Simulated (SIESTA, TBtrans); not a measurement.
## Transport through 13 atomic layers of Si(001), Si-terminated, between Fe(100) leads (relaxed at zero bias, lead layers held)

A study of how the conductance of 13 atomic layers of Si(001), Si-terminated, between Fe(100) leads (relaxed at zero bias, lead layers held) changes with the level of theory. The current runs along the third cell vector; the first and last atoms are layers of the leads.

Program: SIESTA 5.4.2 and TBtrans 5.4.2. Level of theory: PBE, numerical atomic orbitals (DZP), PseudoDojo norm-conserving files converted to PSML; other levels are named step by step, in the first sound run; inputs show where later runs differ. Results are calculated unless marked as measured.

Report form: the programs' logs are mostly left out.

### 1. The starting structure

The cell holds 47 atoms: 34 Fe and 13 Si. Cell: a = 4.002 Å, b = 4.002 Å, c = 41.567 Å, α = 90.0°, β = 90.0°, γ = 90.0°. Regions: left electrode layer, 12 atoms (12 Fe); scattering region, 23 atoms (10 Fe and 13 Si); right electrode layer, 12 atoms (12 Fe). The structure's axis is c.

### 2. Relaxing the channel

The cell was put together by a script, and a conductance hangs on how the channel binds, so the channel relaxes first, in a cell of fixed length. The input lists the atoms that are held; the electrode layers are among them, since they must match the electrode run.

The input, RELAX.fdf:

```
SystemLabel RELAX
NumberOfAtoms 47
NumberOfSpecies 2
%block ChemicalSpeciesLabel
  1 26 Fe
  2 14 Si
%endblock ChemicalSpeciesLabel
LatticeConstant 1.0 Ang
%block LatticeVectors
  4.002224 0.000000 0.000000
  0.000000 4.002224 0.000000
  0.000000 0.000000 41.567281
%endblock LatticeVectors
AtomicCoordinatesFormat Ang
%block AtomicCoordinatesAndAtomicSpecies
  0.000000 0.000000 0.707500 1
  2.001112 2.001112 0.707500 1
  2.001112 0.000000 2.122500 1
  0.000000 2.001112 2.122500 1
  0.000000 0.000000 3.537500 1
  2.001112 2.001112 3.537500 1
  2.001112 0.000000 4.952500 1
  0.000000 2.001112 4.952500 1
  0.000000 0.000000 6.367500 1
  2.001112 2.001112 6.367500 1
  2.001112 0.000000 7.782500 1
  0.000000 2.001112 7.782500 1
  0.000000 0.000000 9.197500 1
  2.001112 2.001112 9.197500 1
  2.001112 0.000000 10.612500 1
  0.000000 2.001112 10.612500 1
  0.000000 0.000000 12.127640 2
  2.001112 0.000000 13.452390 2
  2.001112 2.001112 14.777140 2
  0.000000 2.001112 16.101890 2
  0.000000 0.000000 17.426640 2
  2.001112 0.000000 18.751390 2
  2.001112 2.001112 20.076140 2
  0.000000 2.001112 21.400890 2
  0.000000 0.000000 22.725640 2
  2.001112 0.000000 24.050390 2
  2.001112 2.001112 25.375140 2
  0.000000 2.001112 26.699890 2
  0.000000 0.000000 28.024640 2
  2.001112 0.000000 29.539781 1
  0.000000 2.001112 29.539781 1
  0.000000 0.000000 30.954781 1
  2.001112 2.001112 30.954781 1
  2.001112 0.000000 32.369781 1
  0.000000 2.001112 32.369781 1
  0.000000 0.000000 33.784781 1
  2.001112 2.001112 33.784781 1
  2.001112 0.000000 35.199781 1
  0.000000 2.001112 35.199781 1
  0.000000 0.000000 36.614781 1
  2.001112 2.001112 36.614781 1
  2.001112 0.000000 38.029781 1
  0.000000 2.001112 38.029781 1
  0.000000 0.000000 39.444781 1
  2.001112 2.001112 39.444781 1
  2.001112 0.000000 40.859781 1
  0.000000 2.001112 40.859781 1
%endblock AtomicCoordinatesAndAtomicSpecies
%block DM.InitSpin
  1 2.50
  2 2.50
  3 2.50
  4 2.50
  5 2.50
  6 2.50
  7 2.50
  8 2.50
  9 2.50
  10 2.50
  11 2.50
  12 2.50
  13 2.50
  14 2.50
  15 2.50
  16 2.50
  30 2.50
  31 2.50
  32 2.50
  33 2.50
  34 2.50
  35 2.50
  36 2.50
  37 2.50
  38 2.50
  39 2.50
  40 2.50
  41 2.50
  42 2.50
  43 2.50
  44 2.50
  45 2.50
  46 2.50
  47 2.50
%endblock DM.InitSpin
XC.Functional GGA
XC.Authors PBE
PAO.BasisSize DZP
PAO.EnergyShift 0.01 Ry
PAO.SplitNorm 0.15
Mesh.Cutoff 200 Ry
ElectronicTemperature 1200 K
Spin polarized
MaxSCFIterations 70
SCF.MustConverge true
SCF.DM.Tolerance 0.001
SCF.H.Tolerance 0.01 eV
SCF.Mixer.Method Pulay
SCF.Mixer.Weight 0.06
SCF.Mixer.History 8
WriteMullikenPop 1
%block kgrid.MonkhorstPack
  3 0 0 0.0
  0 3 0 0.0
  0 0 1 0.0
%endblock kgrid.MonkhorstPack
MD.TypeOfRun Broyden
MD.Steps 14
MD.MaxForceTol 0.1 eV/Ang
MD.MaxDispl 0.15 Ang
Geometry.Must.Converge false
WriteForces true
WriteMDXmol true
%block Geometry.Constraints
  atom [1 -- 12]
  atom [36 -- 47]
%endblock Geometry.Constraints
```

Started as:

```sh
OMP_NUM_THREADS=1 mpirun -n 8 siesta RELAX.fdf > relax.out
```

Elapsed: 42 min, on 8 MPI ranks of AMD EPYC 7R43, shared host; peak memory 2 GiB.

Relaxation path:

```
step  energy less that of the first step (eV)
   1                                   0.0000
   2                                  -0.0936
   3                                  -0.3142
   4                                  -0.3204
   5                                  -0.3511
   6                                  -0.3600
   7                                  -0.3701
   8                                  -0.3859
```

The atoms that moved most (Å):

```
atom     dx     dy      dz  length
Si17  0.000  0.000  -0.171   0.171
Si29  0.000  0.000   0.171   0.171
Fe31  0.000  0.000  -0.118   0.118
Fe15  0.000  0.000   0.107   0.107
Si18  0.000  0.000  -0.096   0.096
Si28  0.000  0.000   0.096   0.096
Si27  0.000  0.000   0.075   0.075
Si19  0.000  0.000  -0.075   0.075
```

This step gave:

- free energy: -117421.5316 eV
- Fermi energy: -4.510 eV
- orbitals: 815
- largest force component on a free atom: 0.09026 eV/Å
- geometry steps: 9

Mulliken moment by element, in μB:

```
element  atoms   mean  spread (r.m.s.)  least  largest
     Fe     34   2.27             0.08   2.21     2.45
     Si     13  -0.02             0.06  -0.17     0.04
```

The atoms farthest from the mean of their element:

```
atom        x, y, z (Å)  Mulliken moment (μB)
Fe16  0.00, 2.00, 10.64                  2.45
Fe13   0.00, 0.00, 9.24                  2.44
Fe30  2.00, 0.00, 29.51                  2.44
Fe32  0.00, 0.00, 30.90                  2.43
Si29  0.00, 0.00, 28.20                 -0.17
Si17  0.00, 0.00, 11.96                 -0.17
Fe14   2.00, 2.00, 9.24                  2.38
Fe33  2.00, 2.00, 30.91                  2.36
```

The path lists 8 of the run's 9 geometries; the energy of the last one is missing from the table. From the first geometry to the last the energy changes by -0.391 eV.

### 3. Bulk run of the lead

This step: PBE, numerical atomic orbitals (DZP), PseudoDojo norm-conserving files converted to PSML; periodic bulk run (SIESTA 5.4.2).

System of this step: principal layer of the lead. Symmetry: Im-3m, No. 229, cubic system. The conventional cell has a = 2.830 Å, b = 2.830 Å, c = 2.830 Å, α = 90.00°, β = 90.00°, γ = 90.00°. Nearest to Fe lie 8 Fe at 2.45 Å.

The half-infinite leads enter through self-energies, which come from the Hamiltonian of one bulk principal layer. This run also gives the lead's Fermi level, to which the junction is matched.

The input, ELEC.fdf:

```
SystemLabel ELEC
NumberOfAtoms 12
NumberOfSpecies 2
%block ChemicalSpeciesLabel
  1 26 Fe
  2 14 Si
%endblock ChemicalSpeciesLabel
LatticeConstant 1.0 Ang
%block LatticeVectors
  4.002224 0.000000 0.000000
  0.000000 4.002224 0.000000
  0.000000 0.000000 8.490000
%endblock LatticeVectors
AtomicCoordinatesFormat Ang
%block AtomicCoordinatesAndAtomicSpecies
  0.000000 0.000000 0.707500 1
  2.001112 2.001112 0.707500 1
  2.001112 0.000000 2.122500 1
  0.000000 2.001112 2.122500 1
  0.000000 0.000000 3.537500 1
  2.001112 2.001112 3.537500 1
  2.001112 0.000000 4.952500 1
  0.000000 2.001112 4.952500 1
  0.000000 0.000000 6.367500 1
  2.001112 2.001112 6.367500 1
  2.001112 0.000000 7.782500 1
  0.000000 2.001112 7.782500 1
%endblock AtomicCoordinatesAndAtomicSpecies
%block DM.InitSpin
  1 2.50
  2 2.50
  3 2.50
  4 2.50
  5 2.50
  6 2.50
  7 2.50
  8 2.50
  9 2.50
  10 2.50
  11 2.50
  12 2.50
%endblock DM.InitSpin
XC.Functional GGA
XC.Authors PBE
PAO.BasisSize DZP
PAO.EnergyShift 0.01 Ry
PAO.SplitNorm 0.15
Mesh.Cutoff 300 Ry
ElectronicTemperature 300 K
Spin polarized
MaxSCFIterations 200
SCF.MustConverge true
SCF.DM.Tolerance 0.0001
SCF.H.Tolerance 0.001 eV
SCF.Mixer.Method Pulay
SCF.Mixer.Weight 0.05
SCF.Mixer.History 10
WriteMullikenPop 1
%block kgrid.MonkhorstPack
  6 0 0 0.0
  0 6 0 0.0
  0 0 12 0.0
%endblock kgrid.MonkhorstPack
Diag.ParallelOverK true
TS.HS.Save true
TS.DE.Save true
```

Started as:

```sh
OMP_NUM_THREADS=1 mpirun -n 8 siesta ELEC.fdf > periodic.lead.out
```

Wall time 74 s (8 MPI ranks); peak memory 1.7 GiB.

Numbers from this step:

```
free energy                                    : -40915.9490 eV
Fermi energy                                   : -4.727 eV
orbitals                                       : 228
largest coupling past the next principal layer : 0 eV
```

Mulliken moment by atom:

```
atom  Mulliken moment (μB)
 Fe1                  2.22
 Fe2                  2.22
 Fe3                  2.22
 Fe4                  2.22
 Fe5                  2.22
 Fe6                  2.22
 Fe7                  2.22
 Fe8                  2.22
 Fe9                  2.22
Fe10                  2.22
Fe11                  2.22
Fe12                  2.22
```

SIESTA lists orbital radii in bohr. The longest on the lead's atoms, 6.58 bohr, is 3.48 Å, so two such orbitals overlap up to 6.96 Å; the nearest atoms of layers two apart are 10.11 Å apart. The projectors of the pseudopotentials let the Hamiltonian reach a little farther than the overlap.

The open system couples each principal layer to its neighbours alone. The stored Hamiltonian has no element past the next layer.

### 4. The junction at zero bias, case PBE, DZP, periodic

This step: PBE, numerical atomic orbitals (DZP), PseudoDojo norm-conserving files converted to PSML; periodic run of the junction (SIESTA 5.4.2).

System of this step: 13 atomic layers of Si(001), Si-terminated, between Fe(100) leads as built, then relaxed. The cell holds 47 atoms: 34 Fe and 13 Si. Cell: a = 4.002 Å, b = 4.002 Å, c = 41.567 Å, α = 90.0°, β = 90.0°, γ = 90.0°. Regions: left electrode layer, 12 atoms (12 Fe); scattering region, 23 atoms (10 Fe and 13 Si); right electrode layer, 12 atoms (12 Fe). The structure's axis is c.

The junction runs as a periodic cell, and its Hamiltonian is saved for the transmission.

The input, DEV.fdf:

```
SystemLabel DEV
NumberOfAtoms 47
NumberOfSpecies 2
%block ChemicalSpeciesLabel
  1 26 Fe
  2 14 Si
%endblock ChemicalSpeciesLabel
LatticeConstant 1.0 Ang
%block LatticeVectors
  4.002224 0.000000 0.000000
  0.000000 4.002224 0.000000
  0.000000 0.000000 41.567281
%endblock LatticeVectors
AtomicCoordinatesFormat Ang
%block AtomicCoordinatesAndAtomicSpecies
  0.000000 0.000000 0.707500 1
  2.001112 2.001112 0.707500 1
  2.001112 0.000000 2.122500 1
  0.000000 2.001112 2.122500 1
  0.000000 0.000000 3.537500 1
  2.001112 2.001112 3.537500 1
  2.001112 0.000000 4.952500 1
  0.000000 2.001112 4.952500 1
  0.000000 0.000000 6.367500 1
  2.001112 2.001112 6.367500 1
  2.001112 0.000000 7.782500 1
  0.000000 2.001112 7.782500 1
  -0.000000 -0.000000 9.237310 1
  2.001112 2.001112 9.236969 1
  2.001112 -0.000000 10.719621 1
  -0.000000 2.001112 10.641091 1
  0.000000 -0.000000 11.956642 2
  2.001112 0.000000 13.356126 2
  2.001112 2.001112 14.702512 2
  -0.000000 2.001112 16.061775 2
  0.000000 -0.000000 17.408567 2
  2.001112 0.000000 18.746378 2
  2.001112 2.001112 20.076193 2
  -0.000000 2.001112 21.406037 2
  0.000000 0.000000 22.743944 2
  2.001112 0.000000 24.090877 2
  2.001112 2.001112 25.450343 2
  -0.000000 2.001112 26.795830 2
  0.000000 -0.000000 28.195574 2
  2.001112 0.000000 29.511040 1
  -0.000000 2.001112 29.421790 1
  0.000000 0.000000 30.901821 1
  2.001112 2.001112 30.910345 1
  2.001112 0.000000 32.335502 1
  0.000000 2.001112 32.349744 1
  0.000000 0.000000 33.784781 1
  2.001112 2.001112 33.784781 1
  2.001112 0.000000 35.199781 1
  0.000000 2.001112 35.199781 1
  0.000000 0.000000 36.614781 1
  2.001112 2.001112 36.614781 1
  2.001112 0.000000 38.029781 1
  0.000000 2.001112 38.029781 1
  0.000000 0.000000 39.444781 1
  2.001112 2.001112 39.444781 1
  2.001112 0.000000 40.859781 1
  0.000000 2.001112 40.859781 1
%endblock AtomicCoordinatesAndAtomicSpecies
%block DM.InitSpin
  1 2.50
  2 2.50
  3 2.50
  4 2.50
  5 2.50
  6 2.50
  7 2.50
  8 2.50
  9 2.50
  10 2.50
  11 2.50
  12 2.50
  13 2.50
  14 2.50
  15 2.50
  16 2.50
  30 2.50
  31 2.50
  32 2.50
  33 2.50
  34 2.50
  35 2.50
  36 2.50
  37 2.50
  38 2.50
  39 2.50
  40 2.50
  41 2.50
  42 2.50
  43 2.50
  44 2.50
  45 2.50
  46 2.50
  47 2.50
%endblock DM.InitSpin
XC.Functional GGA
XC.Authors PBE
PAO.BasisSize DZP
PAO.EnergyShift 0.01 Ry
PAO.SplitNorm 0.15
Mesh.Cutoff 300 Ry
ElectronicTemperature 300 K
Spin polarized
MaxSCFIterations 200
SCF.MustConverge true
SCF.DM.Tolerance 0.0001
SCF.H.Tolerance 0.001 eV
SCF.Mixer.Method Pulay
SCF.Mixer.Weight 0.05
SCF.Mixer.History 10
WriteMullikenPop 1
%block kgrid.MonkhorstPack
  6 0 0 0.0
  0 6 0 0.0
  0 0 2 0.0
%endblock kgrid.MonkhorstPack
%block TS.Elecs
  Left
  Right
%endblock TS.Elecs
%block TS.Elec.Left
  HS ELEC.TSHS
  DM-init bulk
  chemical-potential Left
  semi-inf-direction -A3
  electrode-position 1
  bulk true
  Eta 0.0001 eV
  Out-of-core true
  tbt.Out-of-core false
%endblock TS.Elec.Left
%block TS.Elec.Right
  HS ELEC.TSHS
  DM-init bulk
  chemical-potential Right
  semi-inf-direction +A3
  electrode-position end -1
  bulk true
  Eta 0.0001 eV
  Out-of-core true
  tbt.Out-of-core false
%endblock TS.Elec.Right
%block TS.ChemPots
  Left
  Right
%endblock TS.ChemPots
%block TS.ChemPot.Left
  mu V/2
  contour.eq
    begin
      C-Left
      T-Left
    end
%endblock TS.ChemPot.Left
%block TS.Contour.C-Left
  part circle
  from -110.0 eV + V/2 to -10 kT + V/2
  points 40
  method g-legendre
%endblock TS.Contour.C-Left
%block TS.Contour.T-Left
  part tail
  from prev to inf
  points 10
  method g-fermi
%endblock TS.Contour.T-Left
%block TS.ChemPot.Right
  mu -V/2
  contour.eq
    begin
      C-Right
      T-Right
    end
%endblock TS.ChemPot.Right
%block TS.Contour.C-Right
  part circle
  from -110.0 eV - V/2 to -10 kT - V/2
  points 40
  method g-legendre
%endblock TS.Contour.C-Right
%block TS.Contour.T-Right
  part tail
  from prev to inf
  points 10
  method g-fermi
%endblock TS.Contour.T-Right
TS.Elecs.Neglect.Principal true
TS.Contours.Eq.Pole 2.5 eV
%block TS.Contours.nEq
  neq
%endblock TS.Contours.nEq
%block TS.Contour.nEq.neq
  part line
  from -|V|/2 - 5 kT to |V|/2 + 5 kT
  delta 0.02 eV
  method mid-rule
%endblock TS.Contour.nEq.neq
Diag.ParallelOverK true
SaveElectrostaticPotential true
DM.UseSaveDM true
SolutionMethod diagon
TS.HS.Save true
```

Started as:

```sh
OMP_NUM_THREADS=1 mpirun -n 8 siesta DEV.fdf > periodic.scf0.out
```

The job ended after 42 min (8 MPI ranks; peak memory 3.1 GiB).

This step gave:

| Quantity | Value |
| --- | --- |
| free energy | -117421.2241 eV |
| Fermi energy | -4.530 eV |
| orbitals | 815 |

Mulliken moment by element, in μB:

```csv
element,atoms,mean,spread (r.m.s.),least,largest
Fe,34,2.29,0.09,2.21,2.50
Si,13,-0.03,0.07,-0.20,0.02
```

The atoms farthest from the mean of their element:

```csv
atom,"x, y, z (Å)",Mulliken moment (μB)
Fe13,"0.00, 0.00, 9.24",2.50
Fe32,"0.00, 0.00, 30.90",2.48
Fe16,"0.00, 2.00, 10.64",2.45
Si29,"0.00, 0.00, 28.20",-0.20
Si17,"0.00, 0.00, 11.96",-0.19
Fe30,"2.00, 0.00, 29.51",2.44
Fe14,"2.00, 2.00, 9.24",2.41
Fe34,"2.00, 0.00, 32.34",2.40
```

This run is periodic; the leads' self-energies come in only at the next step.

(Continued in part 2 of 3.)

[Logs are printed without paths, hosts, clocks, repeated set-up lines and the standing remarks that a program may print on its own settings, such as how far it seeks lower states.]

[Hosts, paths, dates, database ids (printed as entryN), source tags and the programs' standing remarks are cut or masked in the printed files.]
